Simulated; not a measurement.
**SiC/Be2C/HfN: a contact from a semiconductor to a metal**

Is SiC/Be2C/HfN a contact for electrons or for holes? The semiconductor is SiC zinc blende(111), undoped, with its far face capped by hydrogen, and the metal is HfN rock salt(111), with Be2C fluorite(111) between them (whole trilayers). After relaxation the nearest pair at the metal is N–Be at 1.65 Å, along the normal. The common net has a side of 3.097 Å, which strains the semiconductor by +0.0 %, the layer between by +1.1 % and the metal by -3.3 %, against typed lattice constants near PBE's. The first steps treat the bulk crystals alone.

Method: PBE DFT, plane waves, PAW files, in the first sound run; inputs show where later runs differ.

Most raw output is cut from this account.

## Step 1: The structure

Symmetry: F-43m, No. 216, cubic system. Conventional cell: a = 4.380 Å, b = 4.380 Å, c = 4.380 Å, α = 90.00°, β = 90.00°, γ = 90.00°. Nearest to Si lie 4 C at 1.90 Å. Nearest to C lie 4 Si at 1.90 Å. Farther neighbours are not listed.

## Step 2: The strained electrode, electrode SiC zinc blende(111)

The electrode is held to the junction's net and relaxed along the normal; its spacing is used for the ideal lead layers.

Contents of input.yaml:

```yaml
crystal:
  lattice:
    - [3.097, 0.0, 0.0]
    - [-1.5485, 2.6820806755, 0.0]
    - [0.0, 0.0, 7.5866014998]
  atoms:
    - { symbol: Si, position: [0.0, 0.0, 0.0] }
    - { symbol: C, position: [0.0, 0.0, 0.25] }
    - { symbol: Si, position: [0.3333333333, 0.6666666667, 0.3333333333] }
    - { symbol: C, position: [0.3333333333, 0.6666666667, 0.5833333333] }
    - { symbol: Si, position: [0.6666666667, 0.3333333333, 0.6666666667] }
    - { symbol: C, position: [0.6666666667, 0.3333333333, 0.9166666667] }
kpoints:
  mp_grid: { grid: [12, 12, 4] }
scf:
  occupations: { method: fermi_dirac, width: 0.1 }
  max_iter: 150
hamiltonian:
  xc: pbe
relax:
  f_tol: 0.01
  max_steps: 40
  cell: { fix: [a, b, angles] }
```

Run with:

```
$ dft run input.yaml --threads 4 --pin off --max-ram 10240MiB --backend cpu --events-out ev --progress --plain --runs-dir out
```

Elapsed: 6.9 s, on 4 threads of Arm Neoverse V1, shared host; peak memory 0.43 GiB; 25 s of CPU time.

Little changed from the start: no atom moved by 0.005 Å and no cell edge by 0.1 %.

Numbers from this step:

```
free energy  : -2661.4807 eV
Fermi energy : 10.07 eV
pressure     : -0.01165 GPa
```

## Step 3: Layer spacing of the electrode, electrode HfN rock salt(111)

System of this step: HfN. It takes space group R-3m (No. 166, trigonal). The conventional cell has a = 3.097 Å, b = 3.097 Å, c = 8.028 Å, α = 90.00°, β = 90.00°, γ = 120.00°. Nearest to Hf lie 6 N at 2.23 Å. Nearest to N lie 6 Hf at 2.23 Å. Farther neighbours and most contacts between anions are not listed.

input.yaml, the sections that differ from step 2:

```yaml
crystal:
  lattice:
    - [3.097, 0.0, 0.0]
    - [-1.5485, 2.6820806755, 0.0]
    - [0.0, 0.0, 8.0282744557]
  atoms:
    - { symbol: Hf, position: [0.0, 0.0, 0.0] }
    - { symbol: "N", position: [0.3333333333, 0.6666666667, 0.1666666667] }
    - { symbol: Hf, position: [0.6666666667, 0.3333333333, 0.3333333333] }
    - { symbol: "N", position: [0.0, 0.0, 0.5] }
    - { symbol: Hf, position: [0.3333333333, 0.6666666667, 0.6666666667] }
    - { symbol: "N", position: [0.6666666667, 0.3333333333, 0.8333333333] }
# kpoints, scf, hamiltonian, relax: as in step 2
```

It took 23 s on 4 threads; peak memory 0.55 GiB; 89 s of CPU time.

This run has no spin polarisation although its electron count is odd.

Relaxation path:

| step | energy less that of the first step (eV) | largest force component (eV/Å) | pressure (GPa) | volume (Å³) |
| --- | --- | --- | --- | --- |
| 1 | 0.0000 | 0.0000 | 16.84 | 66.69 |
| 2 | -0.0075 | 0.0000 | 9.55 | 68.25 |
| 3 | -0.0177 | 0.0000 | 12.20 | 67.66 |
| 4 | -0.0177 | 0.0000 | 12.27 | 67.64 |
| 5* | -0.0215 | 0.0000 | 12.33 | 67.64 |
| 6 | -0.0214 | 0.0000 | 12.25 | 67.66 |
| 7* | -0.0215 | 0.0000 | 12.25 | 67.66 |

Relaxation steps marked * repeat the geometry before them on a plane-wave basis chosen anew for their cell, so energy and pressure can jump there.

Forces are held to the 36 operations that the run works with; a distortion that breaks them can't arise in this run.

| conventional cell, symmetrised | before | after | change |
| --- | --- | --- | --- |
| a (Å) | 3.097 | 3.097 | -0.0 % |
| b (Å) | 3.097 | 3.097 | -0.0 % |
| c (Å) | 8.028 | 8.145 | +1.5 % |
| volume (Å³/atom) | 11.11 | 11.28 | +1.5 % |

The relaxed structure:

```cif
data_structure
_symmetry_space_group_name_H-M 'P 1'
_symmetry_Int_Tables_number 1
_cell_length_a 3.0970
_cell_length_b 3.0970
_cell_length_c 8.1455
_cell_angle_alpha 90.000
_cell_angle_beta 90.000
_cell_angle_gamma 120.000
_cell_volume 67.66
loop_
_atom_site_label
_atom_site_type_symbol
_atom_site_fract_x
_atom_site_fract_y
_atom_site_fract_z
_atom_site_occupancy
Hf1 Hf 0.00000 0.00000 0.00000 1
N2 N 0.33333 0.66667 0.16667 1
Hf3 Hf 0.66667 0.33333 0.33333 1
N4 N 0.00000 0.00000 0.50000 1
Hf5 Hf 0.33333 0.66667 0.66667 1
N6 N 0.66667 0.33333 0.83333 1
```

This step gave:

- free energy: -48325.8138 eV
- Fermi energy: 24.37 eV
- pressure: 12.25 GPa

## Step 4: Relaxation

System of this step: SiC/Be2C/HfN. The cell holds 21 atoms: 6 C, 3 Si, 6 Be, 3 N, 2 Hf and 1 H. Cell: a = 3.097 Å, b = 3.097 Å, c = 36.101 Å, α = 90.0°, β = 90.0°, γ = 120.0°. Vacuum lies along c.

The bonds at the contact set its dipole, and with it the barrier heights, so the interface is relaxed first in a short slab. The dipole correction removes the field between the unlike outer faces.

Contents of input.yaml:

```yaml
crystal:
  lattice:
    - [3.097, 0.0, 0.0]
    - [-1.5485, 2.6820806755, 0.0]
    - [0.0, 0.0, 36.100589911]
  atoms:
    - { symbol: C, position: [0.0, 0.0, 0.221603027] }
    - { symbol: Si, position: [0.33333333, 0.66666667, 0.2391156713] }
    - { symbol: C, position: [0.33333333, 0.66666667, 0.2916536043] }
    - { symbol: Si, position: [0.66666667, 0.33333333, 0.3091662487] }
    - { symbol: C, position: [0.66666667, 0.33333333, 0.3617041817] }
    - { symbol: Si, position: [0.0, 0.0, 0.3792168261] }
    - { symbol: Be, position: [0.33333333, 0.66666667, 0.4107668598] }
    - { symbol: C, position: [0.66666667, 0.33333333, 0.4279396567] }
    - { symbol: Be, position: [0.0, 0.0, 0.4451124536] }
    - { symbol: Be, position: [0.66666667, 0.33333333, 0.4794580474] }
    - { symbol: C, position: [0.0, 0.0, 0.4966308443] }
    - { symbol: Be, position: [0.33333333, 0.66666667, 0.5138036412] }
    - { symbol: Be, position: [0.0, 0.0, 0.548149235] }
    - { symbol: C, position: [0.33333333, 0.66666667, 0.5653220319] }
    - { symbol: Be, position: [0.66666667, 0.33333333, 0.5824948288] }
    - { symbol: "N", position: [0.66666667, 0.33333333, 0.6301394796] }
    - { symbol: Hf, position: [0.0, 0.0, 0.667203853] }
    - { symbol: "N", position: [0.33333333, 0.66666667, 0.7042682263] }
    - { symbol: Hf, position: [0.66666667, 0.33333333, 0.7413325997] }
    - { symbol: "N", position: [0.0, 0.0, 0.778396973] }
    - { symbol: H, position: [0.0, 0.0, 0.1911326108] }
kpoints:
  mp_grid: { grid: [8, 8, 1] }
scf:
  occupations: { method: fermi_dirac, width: 0.1 }
  max_iter: 150
hamiltonian:
  xc: pbe
efield:
  axis: 3
  dipole_correction: true
relax:
  f_tol: 0.04
  max_steps: 60
output:
  forces: true
```

It took 61 s on 4 threads; peak memory 0.91 GiB; 3.9 min of CPU time.

The steps of the relaxation:

| step | energy less that of the first step (eV) | largest force component (eV/Å) |
| --- | --- | --- |
| 1 | 0.0000 | 6.2292 |
| 2 | -3.5104 | 3.3815 |
| 3 | -4.7559 | 1.6234 |
| 4 | -5.2675 | 0.7275 |
| 5 | -5.4879 | 0.2429 |
| 6 | -5.5722 | 0.1955 |
| 7 | -5.5784 | 0.1248 |
| 8 | -5.5795 | 0.0289 |
| 9 | -5.5795 | 0.0288 |

Forces are held to the 6 operations that the run works with; a distortion that breaks them can't arise in this run.

The atoms that moved most (Å):

| atom | dx | dy | dz | length |
| --- | --- | --- | --- | --- |
| Si6 | 0.000 | 0.000 | -0.836 | 0.836 |
| Si2 | 0.000 | 0.000 | -0.835 | 0.835 |
| C3 | 0.000 | 0.000 | -0.835 | 0.835 |
| Si4 | 0.000 | 0.000 | -0.834 | 0.834 |
| C5 | 0.000 | 0.000 | -0.826 | 0.826 |
| H21 | 0.000 | 0.000 | -0.805 | 0.805 |
| C1 | 0.000 | 0.000 | -0.799 | 0.799 |
| Be15 | 0.000 | 0.000 | 0.643 | 0.643 |

This step gave:

```
free energy               : -36587.1218 eV
Fermi energy              : 5.196 eV
work function, upper face : 7.925 eV
work function, lower face : 3.097 eV
dipole moment             : -0.2216 e·Å
dipole field              : -0.1337 V/Å
```

The largest force component on a free atom ends at 0.029 eV/Å. The work functions of the outer faces are 3.10 and 7.93 eV.

## Step 5: The contact's transmission, atomic planes in the barrier 6, gap between the electrodes 7.88 Å

This step: PBE DFT, plane waves, PAW files; ballistic transmission by layer matching between semi-infinite leads.

System of this step: SiC/Be2C/HfN. The cell holds 34 atoms: 9 C, 7 Si, 4 Be, 7 N, 6 Hf and 1 H. Its edges and angles: a = 3.097 Å, b = 3.097 Å, c = 54.802 Å, α = 90.0°, β = 90.0°, γ = 120.0°. Regions: left electrode, 14 atoms (7 C and 7 Si); barrier, 6 atoms (4 Be and 2 C); right electrode, 13 atoms (7 N and 6 Hf). Vacuum lies along c.

The semiconductor is one lead and the metal the other. The lead's open channels mark its band edges against the Fermi level.

Contents of input.yaml:

```yaml
crystal:
  lattice:
    - [3.097, 0.0, 0.0]
    - [-1.5485, 2.6820806755, 0.0]
    - [0.0, 0.0, 54.8015228618]
  atoms:
    - { symbol: C, position: [0.66666667, 0.33333333, 0.1478061115] }
    - { symbol: Si, position: [0.0, 0.0, 0.1593406329] }
    - { symbol: C, position: [0.0, 0.0, 0.1939484868] }
    - { symbol: Si, position: [0.33333333, 0.66666667, 0.2054830081] }
    - { symbol: C, position: [0.33333333, 0.66666667, 0.240090862] }
    - { symbol: Si, position: [0.66666667, 0.33333333, 0.2516253833] }
    - { symbol: C, position: [0.66666667, 0.33333333, 0.2862332372] }
    - { symbol: Si, position: [0.0, 0.0, 0.2977677585] }
    - { symbol: C, position: [0.0, 0.0, 0.3323756124] }
    - { symbol: Si, position: [0.33333333, 0.66666667, 0.3439101338] }
    - { symbol: C, position: [0.33333333, 0.66666667, 0.3785179877] }
    - { symbol: Si, position: [0.66666667, 0.33333333, 0.390052509] }
    - { symbol: C, position: [0.66666667, 0.33333333, 0.4248131508] }
    - { symbol: Si, position: [0.0, 0.0, 0.436174939] }
    - { symbol: Be, position: [0.33333333, 0.66666667, 0.479550625] }
    - { symbol: C, position: [0.66666667, 0.33333333, 0.4895366172] }
    - { symbol: Be, position: [0.0, 0.0, 0.5006949468] }
    - { symbol: Be, position: [0.66666667, 0.33333333, 0.5251900383] }
    - { symbol: C, position: [0.0, 0.0, 0.5335698127] }
    - { symbol: Be, position: [0.33333333, 0.66666667, 0.5498244323] }
    - { symbol: "N", position: [0.33333333, 0.66666667, 0.5799510647] }
    - { symbol: Hf, position: [0.66666667, 0.33333333, 0.5997382391] }
    - { symbol: "N", position: [0.0, 0.0, 0.6245399467] }
    - { symbol: Hf, position: [0.33333333, 0.66666667, 0.6493125844] }
    - { symbol: "N", position: [0.66666667, 0.33333333, 0.674085222] }
    - { symbol: Hf, position: [0.0, 0.0, 0.6988578597] }
    - { symbol: "N", position: [0.33333333, 0.66666667, 0.7236304974] }
    - { symbol: Hf, position: [0.66666667, 0.33333333, 0.748403135] }
    - { symbol: "N", position: [0.0, 0.0, 0.7731757727] }
    - { symbol: Hf, position: [0.33333333, 0.66666667, 0.7979484104] }
    - { symbol: "N", position: [0.66666667, 0.33333333, 0.822721048] }
    - { symbol: Hf, position: [0.0, 0.0, 0.8474936857] }
    - { symbol: "N", position: [0.33333333, 0.66666667, 0.8722663234] }
    - { symbol: H, position: [0.66666667, 0.33333333, 0.1277336766] }
kpoints:
  mp_grid: { grid: [12, 12, 1] }
scf:
  occupations: { method: fermi_dirac, width: 0.1 }
  max_iter: 150
hamiltonian:
  xc: pbe
efield:
  axis: 3
  dipole_correction: true
output:
  transmission:
    kmesh: [18, 18]
    e_range: [-2.5, 2.5]
    de: 0.05
    leads: [[5, 7], [26, 28]]
  dos: { projected: true, e_range: [-6, 5], de: 0.05 }
  write_potential: true
  write_density: true
  volumetric_format: npy
  elf: true
```

Elapsed: 4.1 min, on 4 threads; peak memory 2.8 GiB.

Numbers from this step:

```yaml
free_energy: -104131.8320 eV
fermi_energy: 9.795 eV
level_to_which_the_leads_are_filled: 0 eV from the Fermi level
transmission_at_the_fermi_level_a_spin_zone_mean: 0
channels_of_the_lower_lead: 0
channels_of_the_upper_lead: 1.185
potential_step_in_the_lower_lead: 14.2 meV
potential_step_in_the_upper_lead: 83.1 meV
```

One spin. Transmission, zone mean against energy, zero at the Fermi level:

| energy (eV) | transmission, zone mean |
| --- | --- |
| -2.50 | 0.0671 |
| -2.40 | 0.0887 |
| -2.35 | 0.0557 |
| -2.30 | 0.0650 |
| -2.15 | 0.0202 |
| -2.05 | 0.0391 |
| -2.00 | 0.0118 |
| -1.80 | 0.00576 |
| -1.65 | 0.00487 |
| -1.45 | 0.00458 |
| -1.30 | 0.00647 |
| -1.10 | 0.00323 |
| -0.95 | 0.00390 |
| -0.80 | 0 |
| -0.60 | 0 |
| -0.45 | 0 |
| -0.25 | 0 |
| -0.10 | 0 |
| 0.00 | 0 |
| 0.10 | 0 |
| 0.25 | 0 |
| 0.45 | 0 |
| 0.60 | 3.2e-5 |
| 0.80 | 1.6e-4 |
| 0.95 | 2.3e-4 |
| 1.10 | 3.2e-4 |
| 1.30 | 5.2e-4 |
| 1.45 | 7.2e-4 |
| 1.65 | 0.00118 |
| 1.80 | 0.00162 |
| 2.00 | 0.00248 |
| 2.15 | 0.00443 |
| 2.35 | 0.00867 |
| 2.50 | 0.0108 |

One spin. Open channels, zone mean against energy, zero at the Fermi level:

| energy (eV) | lower lead | upper lead |
| --- | --- | --- |
| -2.400 | 1.52 | 0.324 |
| -2.200 | 1.35 | 0.398 |
| -2.000 | 1.21 | 0.417 |
| -1.800 | 0.935 | 0.528 |
| -1.600 | 0.657 | 0.620 |
| -1.400 | 0.472 | 0.657 |
| -1.200 | 0.306 | 0.694 |
| -1.000 | 0.157 | 0.864 |
| -0.800 | 0 | 0.957 |
| -0.600 | 0 | 1.07 |
| -0.400 | 0 | 1.07 |
| -0.200 | 0 | 1.09 |
| 0.000 | 0 | 1.19 |
| 0.200 | 0 | 1.30 |
| 0.400 | 0 | 1.5 |
| 0.600 | 0.00926 | 1.5 |
| 0.800 | 0.0648 | 1.56 |
| 1.000 | 0.120 | 1.59 |
| 1.200 | 0.139 | 1.65 |
| 1.400 | 0.176 | 1.57 |
| 1.600 | 0.269 | 1.70 |
| 1.800 | 0.306 | 1.69 |
| 2.000 | 0.343 | 1.65 |
| 2.200 | 0.472 | 1.75 |
| 2.400 | 0.528 | 1.97 |

Projected DOS an atom over height of the atomic layer and energy from the Fermi level. Layers: H C Si C Si C Si C Si C Si C Si C Si Be C Be Be C Be N Hf N Hf N Hf N Hf N Hf N Hf N; projections on atoms miss part of the total, and the computed bands can run out at the top of the range; a column is the mean of 3 neighbouring layers, the last of those left over.

Ten even steps from '_' (0.00 states/eV) to '@' (2.72 states/eV), each cell a mean:
```
____......____..--::--__
......________..--::--__
____....______..::..::__
______________..--::::__
______________..::....__
______________........__
________________......__
________________....____
________________..______
________________..____..
________..______..__..@@
__________....________++
____________..______..==
__......______________::
..::..::....__--____..==
..::..::......::________
..::..::........________
..::..::....__::__..____
..::......____::......__
..........____--..::--__
..............====++--__
..........____..--==::__
```
Columns: height of the atomic layer (Å) from 7.94 to 47.8 (not evenly spaced); rows upwards: energy from the Fermi level (eV) from -6 to 5.

Valence density in the ca plane at fractional y = 0.333, with atoms of C and Si and Be and Hf and N and H within 0.2 Å of it. It is the smooth field of the valence electrons, not physical close to the nuclei.

Values in e/Å³, 5 rows by 16 columns, each cell a mean:
```
 1  0  0  1  1  0  0  0  0  3  4  0  0  1  1  0
 2  0  0  1  1  0  0  0  0 10 15  0  0  1  3  0
 1  0  0  1  1  0  0  0  0  3  5  0  0  1  1  0
 0  0  0  0  0  0  0  0  0  0  0  0  1  0  0  1
 0  0  0  0  0  0  0  0  0  0  0  0  1  0  0  1
```
Columns run along c (16.0 Å, from fractional 0.42 to 0.71 of the cell), rows up along a (3.1 Å). Atoms in or near the plane, at fractional coordinates: C at (0.42, 0.67), C at (0.49, 0.67), Be at (0.53, 0.67), Hf at (0.60, 0.67), N at (0.67, 0.67).

Electrostatic potential energy in the ca plane at fractional y = 0.333, with atoms of C and Si and Be and Hf and N and H within 0.2 Å of it. With pseudopotentials it is smooth inside the atoms' cores, unlike the true potential.

Ten even steps from '0' (-44 eV) to '9' (15 eV), each cell a mean:
```
99999999999999999999878899999989998755689878
99999999999999999867313899999999998400277313
99999999999999999614101799999999997300166101
99999999999999999877414899999999998510377414
99999999999999999999888899999888999866789888
99999999999999999999988789998778999888999988
99999999999999999999987778988778899899999987
99999999999999999999988889998888999888899988
```
Columns run along c (16.0 Å, from fractional 0.01 to 0.30 of the cell; values clipped at the 3rd and 97th percentile), rows up along a (3.1 Å). Atoms in or near the plane, at fractional coordinates: C at (0.15, 0.67), Si at (0.25, 0.67), C at (0.29, 0.67), H at (0.13, 0.67).

ELF in the ca plane at fractional y = 0.333, with atoms of C and Si and Be and Hf and N and H within 0.2 Å of it. It is the smooth field of the valence electrons, not physical close to the nuclei.

Values in units of 1e-1, 5 rows by 16 columns, each cell a mean:
```
0.0 0.0 0.0 0.0 0.1 3.9 8.2 6.9 7.0 1.4 3.5 1.9 4.2 4.7 6.4 7.4
0.0 0.0 0.0 0.0 0.3 6.7 9.9 5.1 5.2 0.6 0.6 0.6 2.2 2.3 8.3 3.5
0.0 0.0 0.0 0.0 0.1 4.0 8.2 6.8 6.9 1.3 3.3 1.8 4.2 4.6 6.4 7.2
0.0 0.0 0.0 0.0 0.0 0.3 1.3 4.1 5.1 4.2 8.1 4.4 5.3 6.3 2.0 5.4
0.0 0.0 0.0 0.0 0.0 0.2 1.1 4.0 5.0 4.4 8.2 4.5 5.3 6.3 1.9 5.3
```
Columns run along c (16.0 Å, from fractional 0.01 to 0.30 of the cell), rows up along a (3.1 Å). Atoms in or near the plane, at fractional coordinates: C at (0.15, 0.67), Si at (0.25, 0.67), C at (0.29, 0.67), H at (0.13, 0.67).

The semiconductor's channels close between -0.90 and +0.55 eV. In the worse lead the potential repeats within 83 meV, which the program flags as too much for a lead, so the metal lead, which has this step, is on the short side. At one or more of this run's solves the program warned of density in the dipole ramp over its bound, where dipole, forces and levels can be off.

(Part 1 of 3 ends here.)

[Logs are printed without paths, hosts, clocks, repeated set-up lines and the standing remarks that a program may print on its own settings, such as how far it seeks lower states.]

[Hosts, paths, dates, database ids (printed as entryN), source tags and the programs' standing remarks are cut or masked in the printed files.]
